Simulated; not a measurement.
Computed results, one entry a study.

**Lattice dynamics of MgTiTe3 (built on the sites of a database entry of BaTiO3)**

Symmetry: P4mm, No. 99, tetragonal system. The conventional cell has a = 5.478 Å, b = 5.478 Å, c = 5.464 Å, α = 90.00°, β = 90.00°, γ = 90.00°. Nearest to Mg lie 4 Te at 2.86 Å. Nearest to Ti lie 6 Te at 2.46 to 3.01 Å. Te has 2 Ti at 2.46 to 3.01 Å nearest. Nearest to Te lie 2 Ti at 2.83 Å and 2 Mg at 2.86 Å. Farther neighbours and most contacts between anions are not listed.

* method: DFT PBE+D3(BJ), scalar-relativistic, plane waves, PAW
* program: unnamed code
* settings of one run: cutoff 420 eV, 8×8×8 k-mesh, Methfessel-Paxton occupations, smearing width 0.2 eV
* cost: 1 run, 1.9 min in all on 8 threads of Arm Neoverse V2, shared host (the runs of this entry)
* notes: The structure was built from a prototype and need not be the compound’s stable phase. With no gap, or one that is small against the smearing, the frequencies hang on the k mesh and the smearing, most of all near Kohn anomalies. A semilocal functional can close a gap that the real compound would have, so the metallic treatment may be an artefact of the level. Spin-orbit coupling is left out, which can matter for the heavy elements here. In the phonons the program treats the change of the C6 weights of the dispersion term with coordination only in part. The starting cell was built on a prototype and not taken from a measurement, so the phase need not exist. These are harmonic frequencies at zero temperature: anharmonic shifts, linewidths and thermal expansion are left out.
* space group (within 0.01 Å): P4mm
* volume per atom: 32.8 Å³
* electronic character: no gap on this mesh
* highest optical mode at the zone centre (no LO-TO term): 315 cm⁻¹
* lowest optical zone-centre mode: -41.7 cm⁻¹
* imaginary modes at Γ (the only wavevector solved): yes

A zone-centre mode is imaginary (41.7i cm⁻¹), so this structure is not a minimum of the energy. The optical modes at Γ span -42 to 315 cm⁻¹ (negative means imaginary).

[Hosts, paths, dates, database ids (printed as entryN), source tags and the programs' standing remarks are cut or masked in the printed files.]
